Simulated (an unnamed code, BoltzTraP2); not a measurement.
# Band extrema and thermoelectric coefficients of Ba2TeSe (invented, alpha-NaFeO2 type)

How do electrons and holes move in Ba2TeSe (invented, alpha-NaFeO2 type)? Find the band edges, their curvature and the transport coefficients against doping.

Method: DFT PBEsol, scalar-relativistic, plane waves, PAW, in the unnamed code.

Report form: the programs' logs are mostly left out.

## (1) The starting structure

Symmetry: R-3m, No. 166, trigonal system. The conventional cell has a = 4.872 Å, b = 4.872 Å, c = 23.868 Å, α = 90.00°, β = 90.00°, γ = 120.00°. Se has 6 Ba at 3.45 Å nearest. Te has 6 Ba at 3.45 Å nearest. Nearest to Ba lie 3 Se at 3.45 Å and 3 Te at 3.45 Å. Farther neighbours and most contacts between anions are not listed.

## (2) A first look on a coarse mesh

A cheap first run: it tells metal from semiconductor and sets the mesh and the occupations of what follows.

Input file input.yaml:

```yaml
crystal:
  lattice:
    - [2.435983, 1.406415, 7.955887]
    - [-2.435983, 1.406415, 7.955887]
    - [0.0, -2.812831, 7.955887]
  atoms:
    - { symbol: Se, position: [1.0, 0.0, 0.0] }
    - { symbol: Te, position: [0.5, 0.5, 0.5] }
    - { symbol: Ba, position: [0.25, 0.25, 0.25] }
    - { symbol: Ba, position: [0.75, 0.75, 0.75] }
kpoints:
  mp_grid: { grid: [6, 6, 6] }
hamiltonian:
  xc: pbesol
scf:
  occupations: { method: gaussian, width: 0.1 }
output:
  forces: true
  stress: true
  eigenvalues: true
```

Run with:

```sh
$ dft run input.yaml --threads 2 --pin off --max-ram 5120MiB --backend cpu --events-out ev --progress --plain --runs-dir out
```

It took 1.9 s on 2 threads of AMD EPYC 9R45, shared host; peak memory 0.57 GiB; 3.6 s of CPU time.

Numbers from this step:

- free energy: -24058.4759 eV
- pressure: -1.768 GPa
- energy per atom: -6014.6190 eV
- volume per atom: 40.89 Å³
- VBM k: 0, 0, 0
- CBM k: 0, -0.5, -0.5
- gap on the ground-state mesh: 1.721 eV
- direct gap on the ground-state mesh: 2.008 eV

Force by atom:

```tsv
atom	x (eV/Å)	y (eV/Å)	z (eV/Å)	size
Se1	0.000	0.000	0.000	0.000
Te2	0.000	0.000	0.000	0.000
Ba3	0.000	0.000	0.717	0.717
Ba4	0.000	0.000	-0.717	0.717
```

The cell starts stretched (-1.8 GPa), and the mesh shows a gap of 1.72 eV.

## (3) Rough relaxation

The start is far from rest, so a rough relaxation on the coarse mesh comes first.

input.yaml: that of step 2 with these lines changed.

```diff
@@ -20 +20,6 @@
   eigenvalues: true
+relax:
+  adjacent_minimum: "off"
+  f_tol: 0.05
+  max_steps: 80
+  cell: { stress_tol: 0.5 }
```

Elapsed: 9.3 s, on 2 threads; peak memory 0.61 GiB.

Relaxation path:

```tsv
step	energy less that of the first step (eV)	largest force component (eV/Å)	pressure (GPa)	volume (Å³)
1	0.0000	0.7172	-1.77	163.54
2	-0.1058	0.5314	-0.50	155.42
3	-0.1460	0.0399	-0.51	155.50
4	-0.1497	0.0066	-0.14	153.87
5*	-0.1493	0.0066	-0.14	153.87
```

Relaxation steps marked * repeat the geometry before them on a plane-wave basis chosen anew for their cell, so energy and pressure can jump there.

Forces are held to the 12 operations that the run works with; a distortion that breaks them can't arise in this run.

```tsv
conventional cell, symmetrised	before	after	change
a (Å)	4.872	4.769	-2.1 %
b (Å)	4.872	4.769	-2.1 %
c (Å)	23.868	23.434	-1.8 %
volume (Å³/atom)	40.89	38.47	-5.9 %
```

The atoms that moved most (Å, as changes of fractional coordinates times the final cell):

```tsv
atom	dx	dy	dz	length
Ba4	0.000	0.000	-0.115	0.115
Ba3	0.000	0.000	0.115	0.115
```

Final coordinates:

```xyz
4
Lattice="2.3846 1.3768 7.8114 -2.3846 1.3768 7.8114 0.0000 -2.7535 7.8114" Properties=species:S:1:pos:R:3 pbc="T T T"
Se    2.3846    1.3768    7.8114
Te    0.0000    0.0000   11.7171
Ba    0.0000    0.0000    5.9734
Ba    0.0000    0.0000   17.4608
```

This step gave:

- free energy: -24058.6252 eV
- pressure: -0.1377 GPa
- energy per atom: -6014.6563 eV
- volume per atom: 38.47 Å³
- gap on the ground-state mesh: 1.527 eV
- direct gap on the ground-state mesh: 1.842 eV

The relaxation ends with a largest force component of 0.0066 eV/Å and a pressure of -0.14 GPa.

## (4) Relaxing the structure

Band edges move by tens of meV for each per cent of volume, so cell and ions are relaxed before anything is read from the bands.

Input file input.yaml:

```yaml
crystal:
  lattice:
    - [2.3846218443, 1.3767619001, 7.8113848544]
    - [-2.3846218443, 1.3767619001, 7.8113848544]
    - [0.0, -2.753524291, 7.8113847679]
  atoms:
    - { symbol: Se, position: [1.0, 0.0, 0.0] }
    - { symbol: Te, position: [0.5, 0.5, 0.5] }
    - { symbol: Ba, position: [0.2549000724, 0.2549000724, 0.2549000724] }
    - { symbol: Ba, position: [0.7450999276, 0.7450999276, 0.7450999276] }
kpoints:
  mp_grid: { grid: [9, 9, 9] }
hamiltonian:
  xc: pbesol
scf:
  occupations: { method: gaussian, width: 0.02 }
output:
  forces: true
  stress: true
  eigenvalues: true
relax:
  adjacent_minimum: "off"
  f_tol: 0.005
  max_steps: 80
  cell: { stress_tol: 0.05 }
```

Run time: 21 s. Hardware: 2 threads; peak memory 0.75 GiB.

Step by step:

```tsv
step	energy less that of the first step (eV)	largest force component (eV/Å)	pressure (GPa)	volume (Å³)
1	0.0000	0.0071	-0.14	153.87
2	-0.0003	0.0074	0.02	153.15
3	-0.0003	0.0058	0.01	153.24
4	-0.0003	0.0001	0.00	153.27
5*	-0.0003	0.0001	0.00	153.27
```

Relaxation steps marked * repeat the geometry before them on a plane-wave basis chosen anew for their cell, so energy and pressure can jump there.

The run keeps the 12 symmetry operations that it works with, so distortions that break them were not tested.

```tsv
conventional cell, symmetrised	before	after	change
a (Å)	4.769	4.761	-0.2 %
b (Å)	4.769	4.761	-0.2 %
c (Å)	23.434	23.423	-0.0 %
volume (Å³/atom)	38.47	38.32	-0.4 %
```

Final coordinates:

```xyz
4
Lattice="2.3805 1.3744 7.8077 -2.3805 1.3744 7.8077 0.0000 -2.7488 7.8077" Properties=species:S:1:pos:R:3 pbc="T T T"
Se    2.3805    1.3744    7.8077
Te    0.0000    0.0000   11.7115
Ba    0.0000    0.0000    5.9717
Ba    0.0000    0.0000   17.4513
```

This step gave:

| Item | Value |
| --- | --- |
| free energy | -24058.6260 eV |
| pressure | -0.001746 GPa |
| energy per atom | -6014.6565 eV |
| volume per atom | 38.32 Å³ |
| CBM k | 0.1111, -0.4444, -0.4444 |
| gap on the ground-state mesh | 1.547 eV |
| direct gap on the ground-state mesh | 1.861 eV |

The cell shrank by 0.4 % in volume.

## (5) Tight relaxation

The runs that follow take small differences, which need a base closer to rest than an ordinary relaxation gives.

Input file input.yaml:

```yaml
crystal:
  lattice:
    - [2.3804877576, 1.3743750841, 7.8076959389]
    - [-2.3804877576, 1.3743750841, 7.8076959389]
    - [0.0, -2.7487506588, 7.8076958525]
  atoms:
    - { symbol: Se, position: [1.0, 0.0, 0.0] }
    - { symbol: Te, position: [0.5, 0.5, 0.5] }
    - { symbol: Ba, position: [0.2549509696, 0.2549509696, 0.2549509696] }
    - { symbol: Ba, position: [0.7450490304, 0.7450490304, 0.7450490304] }
kpoints:
  mp_grid: { grid: [9, 9, 9] }
hamiltonian:
  xc: pbesol
scf:
  occupations: { method: fixed }
output:
  forces: true
  stress: true
  eigenvalues: true
relax:
  adjacent_minimum: "off"
  f_tol: 0.001
  max_steps: 60
  cell: { stress_tol: 0.01 }
```

Elapsed: 9.5 s, on 2 threads; peak memory 0.73 GiB.

Little changed from the start: no atom moved by 0.005 Å and no cell edge by 0.1 %.

This step gave:

| Quantity | Value |
| --- | --- |
| pressure | -0.001748 GPa |
| gap on the ground-state mesh | 1.546 eV |

## (6) Band mesh and path

Transport needs the bands over the whole zone. They are solved at fixed density on 18×18×18 points, with empty bands.

Input file input.yaml:

```yaml
crystal:
  lattice:
    - [2.3804877576, 1.3743750841, 7.8076959389]
    - [-2.3804877576, 1.3743750841, 7.8076959389]
    - [0.0, -2.7487506589, 7.8076958525]
  atoms:
    - { symbol: Se, position: [1.0, 0.0, 0.0] }
    - { symbol: Te, position: [0.5, 0.5, 0.5] }
    - { symbol: Ba, position: [0.2549509696, 0.2549509696, 0.2549509696] }
    - { symbol: Ba, position: [0.7450490304, 0.7450490304, 0.7450490304] }
kpoints:
  mp_grid: { grid: [9, 9, 9] }
  band_path:
    path:
      - [[0.0, 0.0, 0.0], [0.5, 0.5, 0.5], [0.81267603, 0.18732397, 0.5]]
      - [[0.5, -0.18732397, 0.18732397], [0.5, 0.0, 0.0], [0.0, 0.0, 0.0], [0.34366198, -0.34366198, 0.0]]
      - [[0.65633802, 0.0, 0.34366198], [0.5, 0.0, 0.5], [0.0, 0.0, 0.0]]
    npoints: 8
hamiltonian:
  xc: pbesol
scf:
  occupations: { method: gaussian, width: 0.01 }
  n_extra_bands: 10
output:
  eigenvalues: true
  boltztrap: { nscf_kmesh: [18, 18, 18] }
checkpoint:
  read: start.run
  write: ck
  compress: false
  write_wavefunctions: false
  write_every: 100000
```

It took 24 s on 2 threads; peak memory 1.6 GiB.

This step gave:

```
gap on the ground-state mesh : 1.547 eV
```

Electronic bands along the path, in eV, zero at the Fermi level of the run; v1 is the highest filled band, c1 the lowest empty one:

```tsv
point	v4	v3	v2	v1	c1	c2	c3	c4
Γ	-2.10	-0.91	-0.77	-0.77	2.02	2.33	2.33	2.34
halfway	-2.01	-1.42	-0.96	-0.96	2.31	2.53	2.53	2.58
T	-1.89	-1.89	-1.18	-1.18	2.36	2.53	2.95	2.95
halfway	-1.92	-1.43	-1.39	-1.30	1.73	1.93	3.36	3.72
H2	-1.88	-1.76	-1.73	-1.67	2.30	2.56	3.55	3.91
jump to H0	-1.88	-1.76	-1.73	-1.67	2.30	2.56	3.55	3.91
halfway	-1.89	-1.89	-1.59	-1.52	2.35	2.71	3.33	3.62
L	-1.90	-1.88	-1.72	-1.35	1.82	2.08	4.12	4.58
halfway	-1.98	-1.71	-1.35	-1.11	1.89	2.79	3.10	3.39
Γ	-2.10	-0.91	-0.77	-0.77	2.02	2.33	2.33	2.34
halfway	-1.94	-1.72	-1.60	-1.22	2.46	2.74	2.94	3.07
S0	-1.88	-1.76	-1.73	-1.66	2.32	2.94	3.08	4.02
jump to S2	-1.88	-1.76	-1.73	-1.66	2.32	2.94	3.08	4.02
halfway	-1.98	-1.78	-1.53	-1.38	1.24	3.24	3.77	4.53
F	-2.04	-1.80	-1.18	-1.09	0.74	3.53	4.11	4.19
halfway	-1.88	-1.76	-1.55	-1.27	1.92	2.48	3.09	3.10
Γ	-2.10	-0.91	-0.77	-0.77	2.02	2.33	2.33	2.34
```

On this path the gap is indirect, 1.52 eV, with the valence top at Γ and the conduction bottom at F. The least direct gap is 1.83 eV.

## (7) Locating the extrema

An extremum need not lie on a mesh point. Small steps around each candidate give slope and curvature, and a Newton step moves towards the true extremum.

input.yaml, the sections that differ from step 6:

```yaml
kpoints:
  mp_grid: { grid: [9, 9, 9] }
output:
  eigenvalues: true
  eigenstates:
    kpoints:
      - [0.111111111, -0.444444444, -0.444444444]
      - [0.127395192, -0.460728525, -0.444444444]
      - [0.120512728, -0.435042827, -0.463247682]
      - [0.164520817, -0.391034739, -0.391034739]
      - [0.129273642, -0.449311081, -0.457740341]
      - [0.115977748, -0.462606976, -0.431148547]
      - [0.16039206, -0.418192663, -0.40667808]
      - [0.08485933, -0.493725393, -0.482210809]
      - [0.155525424, -0.400030132, -0.419973977]
      - [0.079992693, -0.475562862, -0.495506706]
      - [0.09482703, -0.428160364, -0.444444444]
      - [0.101709494, -0.453846062, -0.425641207]
      - [0.057701405, -0.49785415, -0.49785415]
      - [0.09294858, -0.439577808, -0.431148547]
      - [0.106244475, -0.426281913, -0.457740341]
      - [0.061830162, -0.470696226, -0.482210809]
      - [0.137362892, -0.395163495, -0.40667808]
      - [0.066696799, -0.488858757, -0.468914912]
      - [0.142229529, -0.413326027, -0.393382183]
# crystal, hamiltonian, scf, checkpoint: as in step 6
```

Wall time 4.4 s (2 threads); peak memory 0.71 GiB; 8.4 s of CPU time.

## (8) Search between mesh points

input.yaml, the sections that differ from step 7:

```yaml
output:
  eigenvalues: true
  eigenstates:
    kpoints:
      - [0.140832104, -0.431767613, -0.431767613]
      - [0.146260131, -0.43719564, -0.431767613]
      - [0.143965977, -0.428633741, -0.438035359]
      - [0.15863534, -0.413964378, -0.413964378]
      - [0.146886282, -0.433389825, -0.436199579]
      - [0.142454317, -0.43782179, -0.427335647]
      - [0.157259087, -0.423017019, -0.419178825]
      - [0.132081511, -0.448194596, -0.444356401]
      - [0.155636875, -0.416962842, -0.423610791]
      - [0.130459299, -0.442140419, -0.448788367]
      - [0.135404078, -0.426339586, -0.431767613]
      - [0.137698232, -0.434901486, -0.425499867]
      - [0.123028869, -0.449570848, -0.449570848]
      - [0.134777927, -0.430145401, -0.427335647]
      - [0.139209892, -0.425713436, -0.436199579]
      - [0.124405121, -0.440518207, -0.444356401]
      - [0.149582698, -0.41534063, -0.419178825]
      - [0.126027334, -0.446572384, -0.439924436]
      - [0.15120491, -0.421394807, -0.414746859]
# crystal, kpoints, hamiltonian, scf, checkpoint: as in step 7
```

The job ended after 4.5 s (2 threads; peak memory 0.71 GiB).

## (9) Curvature at the band edges

The curvature is taken from levels at small steps around each extremum, in 13 directions and at two step lengths.

input.yaml, the sections that differ from step 8:

```yaml
output:
  eigenvalues: true
  eigenstates:
    kpoints:
      - [0.0, -0.5, -0.5]
      - [0.003030931, -0.503030931, -0.5]
      - [0.001749909, -0.498250091, -0.503499818]
      - [0.009941067, -0.490058933, -0.490058933]
      - [0.003380564, -0.50090582, -0.502474745]
      - [0.00090582, -0.503380564, -0.497525255]
      - [0.009172588, -0.495113796, -0.492970604]
      - [-0.004886204, -0.509172588, -0.507029396]
      [... 151 more points cut here ...]
# crystal, kpoints, hamiltonian, scf, checkpoint: as in step 8
```

Run time: 9.6 s. Hardware: 2 threads; peak memory 0.74 GiB; 19 s of CPU time.

This step gave:

* gap: 1.515 eV
* least direct gap at the extrema: 1.830 eV

Principal masses from central differences at 0.008 and 0.03 1/Å; none where several bands meet, where no mass tensor could be fitted or where the gap at the point is too small for a parabola; further search points (duplicates, points on the flank of a listed extremum, points without a mass tensor) are left out. Band extrema:

```tsv
band	point	k1	k2	k3	valleys in the zone	degeneracy	E - E_VBM (eV)	direct gap there (eV)	m1 (m_e)	m2 (m_e)	m3 (m_e)	DOS mass of one valley (m_e)	conductivity mass (m_e)	non-parabolicity (1/eV)
conduction	F	0	-0.5	-0.5	3	1	1.515	1.83	0.27	0.282	1.31	0.463	0.374	-
valence	Γ	0	0	0	1	2	0	2.796	-	-	-	-	-	-
```

Cartesian directions of the cell. Directional masses, by row:

```tsv
band	point	branch from the edge	offset from the edge (eV)	m along 100 (m_e)	m along 010 (m_e)	m along 001 (m_e)	m along 110 (m_e)	m along 101 (m_e)	m along 011 (m_e)	m along 111 (m_e)
conduction	F	1	0	0.454	0.312	0.383	0.544	0.789	0.444	1.12
valence	Γ	1	0	0.893	0.884	0.671	0.889	0.909	0.512	1.3
valence	Γ	2	0	0.216	0.216	0.671	0.216	0.307	0.414	0.247
```

The band alignment (eV, zero at the valence-band maximum):

```tsv
	energy (eV)
conduction F	1.51
valence Γ	0.00
valence Γ	0.00
valence Γ-M_2 0.89	-0.31
valence Γ-M_2 0.89	-0.41
```

The refined gap is 1.515 eV, 31 meV under the value on the ground-state mesh, which misses an extremum. Spin–orbit coupling is left out, and with these heavy atoms it can move the edges and change the masses.

(Continued in part 2 of 2.)

[Launcher and loader lines and one remark on files are left out of these logs.]

[Logs are printed without paths, hosts, clocks, repeated set-up lines and the standing remarks that a program may print on its own settings, such as how far it seeks lower states.]

[Hosts, paths, dates, database ids (printed as entryN), source tags and the programs' standing remarks are cut or masked in the printed files.]
